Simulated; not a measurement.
# Is Pt-Ti-Ti-Pt stack of (100) layers a stable metal?, part 3 of 3

Question: is the lattice of Pt-Ti-Ti-Pt stack of (100) layers stable, and if so, what are its coupling constant and resistivity?

DFT PBEsol, scalar-relativistic, plane waves, PAW; PAW set soft_1.

So far. Step 5 (Lattice stability: q 2×2×1, k 6×6×1): Among the solved wavevectors the lowest mode, translations apart, is 53.1 cm⁻¹, so these are real on this k mesh. Step 6 (Coupling and resistivity: q 2×2×1, k 6×6×1, scattering …): The run stops because a mode is imaginary on the scattering mesh, where no scattering rate is defined; denser k meshes, other smearings and, between solved wavevectors, finer q meshes show whether the instability is real.

**7. Resistivity: q 2×2×1, k 8×8×1, scattering 12×12×1**

The next rung changes the k mesh of the density and its response; the scattering mesh, which samples the Fermi surface.

File input.yaml:

```yaml
crystal:
  lattice:
    - [2.9231735769, 0.0, 0.0]
    - [0.0, 2.9231735769, 0.0]
    - [0.0, 0.0, 36.1997735946]
  atoms:
    - { symbol: Pt, position: [0.0, 0.0, 0.1671498524] }
    - { symbol: Ti, position: [0.5, 0.5, 0.2099897873] }
    - { symbol: Ti, position: [0.0, 0.0, 0.2651482672] }
    - { symbol: Pt, position: [0.5, 0.5, 0.3079882021] }
  periodic: [true, true, false]
kpoints:
  mp_grid: { grid: [8, 8, 1] }
hamiltonian:
  xc: pbesol
  pseudopotentials: { kind: paw, paw: { folder: soft_1 }, xc_functional: pbe }
scf:
  occupations: { method: methfessel_paxton, width: 0.2 }
output:
  eigenvalues: true
phonons:
  method: dfpt
  qmesh: [2, 2, 1]
  temperatures: { t_max: 1000, t_step: 50 }
  qpath:
    path: [[0.0, 0.0, 0.0], [0.0, 0.5, 0.0], [0.5, 0.5, 0.0], [0.0, 0.0, 0.0]]
    npoints: 10
  electrical_resistivity:
    mesh: [12, 12, 1]
    temperatures: [20.0, 50.0, 77.0, 100.0, 150.0, 200.0, 300.0, 400.0, 600.0, 800.0]
  superconductivity: { mesh: [12, 12, 1] }
```

Started as:

```console
> dft run input.yaml --threads 4 --pin off --max-ram 12288MiB --backend cpu --events-out ev --progress --plain --runs-dir out
```

What it wrote:

```text
[the first part of the log is left out]
  E_hartree    = 127451.292132
  E_xc         = -692.800414
  E_vxc        = -831.986263  (∫ρ·V_xc dr)
  E_paw        = -20727.998676  (= ΣΔE_a)
  E_vpaw       = -991.519709  (= ΣTr[D̂ρ^β])
  E_aug_tail   = 0.002072  (compensation charges beyond the density's cutoff)
  E_ewald      = 119356.042492
  E_core_change = 0.852832  (= ΣΔE_core)
  E_smearing   = 0.005488  (= −TS)
  E_closure    = 0.000000  (closes the sum)
  Σ components = -29719.471069   (vs F -29719.471069, Δ=0.00e0)
--- Band table (eV; the first three rows and the last of 15) ---
  k-point 0: bands = ["-103.3902", "-103.3902", "-61.5430", "-61.4495", "-57.4896", "-57.4895", "-57.4548", "-57.4548", "-57.4548", "-57.4548", "-38.0468", "-37.7517", "-37.7517", "-37.7189", "-37.6147", "-37.6147", "-12.3018", "-11.7104", "-10.2089", "-10.1318", "-9.9231", "-9.4967", "-7.2498", "-7.2498", "-7.2462", "-7.2462", "-6.4945", "-6.4732", "-6.2667", "-5.7678", "-5.6165", "-4.4247", "-3.5093", "-3.5093", "-2.9611", "-2.2902"]
  k-point 1: bands = ["-103.3895", "-103.3895", "-61.5335", "-61.4470", "-57.4894", "-57.4892", "-57.4744", "-57.4743", "-57.4530", "-57.4530", "-38.0368", "-37.8339", "-37.7422", "-37.6902", "-37.6644", "-37.6155", "-11.9526", "-11.3997", "-10.0314", "-10.0017", "-9.6500", "-9.3217", "-7.6397", "-7.6026", "-7.2813", "-7.2544", "-6.7624", "-6.7333", "-5.8848", "-5.6849", "-5.3307", "-4.2140", "-3.6717", "-3.4479", "-3.3669", "-2.5332"]
  k-point 2: bands = ["-103.3877", "-103.3877", "-61.5090", "-61.4427", "-57.5226", "-57.5225", "-57.4877", "-57.4875", "-57.4488", "-57.4488", "-38.0290", "-37.9670", "-37.7631", "-37.7170", "-37.6879", "-37.6199", "-11.0984", "-10.8037", "-9.9368", "-9.3820", "-8.7994", "-8.7004", "-8.0939", "-8.0923", "-7.3825", "-7.3525", "-7.2628", "-7.2377", "-5.5130", "-5.4923", "-4.8061", "-3.9648", "-3.8124", "-3.8107", "-3.2460", "-2.8001"]
  k-point 14: bands = ["-103.3801", "-103.3801", "-61.4101", "-61.4101", "-57.5832", "-57.5832", "-57.5832", "-57.5832", "-57.4723", "-57.4723", "-38.1058", "-38.1058", "-37.8831", "-37.8831", "-37.8085", "-37.8085", "-10.0136", "-10.0136", "-9.0371", "-9.0371", "-9.0061", "-9.0061", "-8.8334", "-8.8334", "-5.7145", "-5.7145", "-5.1242", "-5.1242", "-5.1216", "-5.1216", "-3.6352", "-3.6352", "-2.1084", "-2.1084", "-1.9781", "-1.9781"]
--- Phonons (Γ-DFPT): 8 representative perturbations + reference (Σ response iterations 40) ---
  ASR residual: 2.231e-5 → 0.000e0 eV/Å²; symmetrization residual: 1.706e-7 eV/Å²
  The last average, over the group as it would stand without the narrowing to the FFT grids, took up to 1.506e-7 eV/Å² of the zone centre's force constants
  ASR residual per site (eV/Å²): 2.22e-5 2.13e-5 2.14e-5 2.23e-5
  Γ frequencies (cm⁻¹): 0.00 0.00 0.00 60.87 60.87 77.16 167.61 167.61 209.98 253.99 253.99 305.04
--- Phonons (arbitrary-q DFPT): 3 irreducible q on the 2×2×1 mesh ---
  q = [0.0000, 0.0000, 0.0000] (star 1, of the zone-centre solve; hermiticity 3.16e-8, symmetrization 1.48e-12, taken by the last average 1.40e-8): -0.00 -0.00 0.00 60.87 60.87 77.16 167.61 167.61 209.98 253.99 253.99 305.04
  q = [0.0000, -0.5000, 0.0000] (star 2, 12 solved perturbations on 25 of 64 k-point pairs; hermiticity 3.33e-8, symmetrization 2.55e-9, taken by the last average 7.84e-9): 55.18 55.18 68.30 68.30 99.39 99.39 205.09 205.09 218.26 218.26 345.92 345.92
  q = [-0.5000, -0.5000, 0.0000] (star 1, 8 solved perturbations in 160 linear systems a pass and spin channel, the states on 25 of 64 k-point pairs; hermiticity 3.18e-8, symmetrization 8.01e-10, taken by the last average 9.37e-9): 108.31 108.31 114.44 114.44 114.48 114.48 204.00 204.00 302.68 302.68 349.00 349.00
  sum rule: each row above includes the acoustic sum rule's correction from the zone centre's row sums; it moved no ω² by more than (0.35 cm⁻¹)²
  mesh force constants: q→R imaginary residual 1.38e-17; ASR residual 2.231e-5 → 0.000e0 eV/Å²; symmetrization residual 3.553e-15 eV/Å²
  interpolated dispersion: 31 rows × 12 modes
  density of states and harmonic sums: on the 22×22×1 q-mesh, interpolated from the force constants of a 2×2×1 supercell (no non-analytic term)
  largest difference from the sums on the solved wave vectors: F 1.63e-1 eV, S 2.22e-4 and C_V 5.98e-5 eV/K
  zero-point energy: 0.125101 eV/cell   skipped modes (ω ≤ 0): 8, of them read as no rigid motion or as one in doubt: 5 (4.959e-2 modes/cell left out, lowest -9.21 cm⁻¹)   left out of the sums: 4.65e-3 of the cell's modes: C_V's classical limit lies that fraction below 3 k_B per atom; for a crystal, a wire or a layer, F and S can be off by more, and a phonons.interpolated_qmesh denser along its periods is the remedy for the sampling
Error: electrical resistivity: the mode of lowest frequency at the wavevector [0.0833, 0.0833, 0.0000] is imaginary, -9.05 cm⁻¹ (written negative): every mode at the wavevectors of the force constants' own supercell is real, and this one is interpolated between them; take force constants of more repeats (phonons.supercell, under dfpt phonons.qmesh), or, with a block electrical_resistivity or superconductivity, name a file of force constants under which the crystal is stable (phonons.electron_phonon_force_constants)
The harmonic force constants that this run solved are whole in <dir>
```

Wall time 5 min (4 threads of Arm Neoverse V1, shared host); peak memory 1.4 GiB.

The run ended with an error.

The program's message: “electrical resistivity: the mode of lowest frequency at the wavevector [0.0833, 0.0833, 0.0000] is imaginary, -9.05 cm⁻¹ (written negative): every mode at the wavevectors of the force constants' own s …”

The run stops because a mode is imaginary on the scattering mesh, where no scattering rate is defined; denser k meshes, other smearings and, between solved wavevectors, finer q meshes show whether the instability is real.

**8. Results**

```json
{
 "phonon run of the rows without a label of their own": "PBEsol, q 2×2×1, k 6×6×1",
 "softest mode on the q mesh": "53.1 cm⁻¹ at q = (0, 0.5, 0)",
 "highest frequency, solved or plainly interpolated": "351 cm⁻¹"
}
```

No coupling constant or resistivity was obtained: the scattering run stopped at an imaginary mode. Spin–orbit coupling, left out here, matters for Pt. The phonon runs are not spin-polarised. The PAW files were made for PBE; under other functionals the run regenerates their frozen core. The structure was built by hand as an ordered model, and its stability against other phases was not tested.

[Logs are printed without paths, hosts, clocks, repeated set-up lines and the standing remarks that a program may print on its own settings, such as how far it seeks lower states.]

[Hosts, paths, dates, database ids (printed as entryN), source tags and the programs' standing remarks are cut or masked in the printed files.]
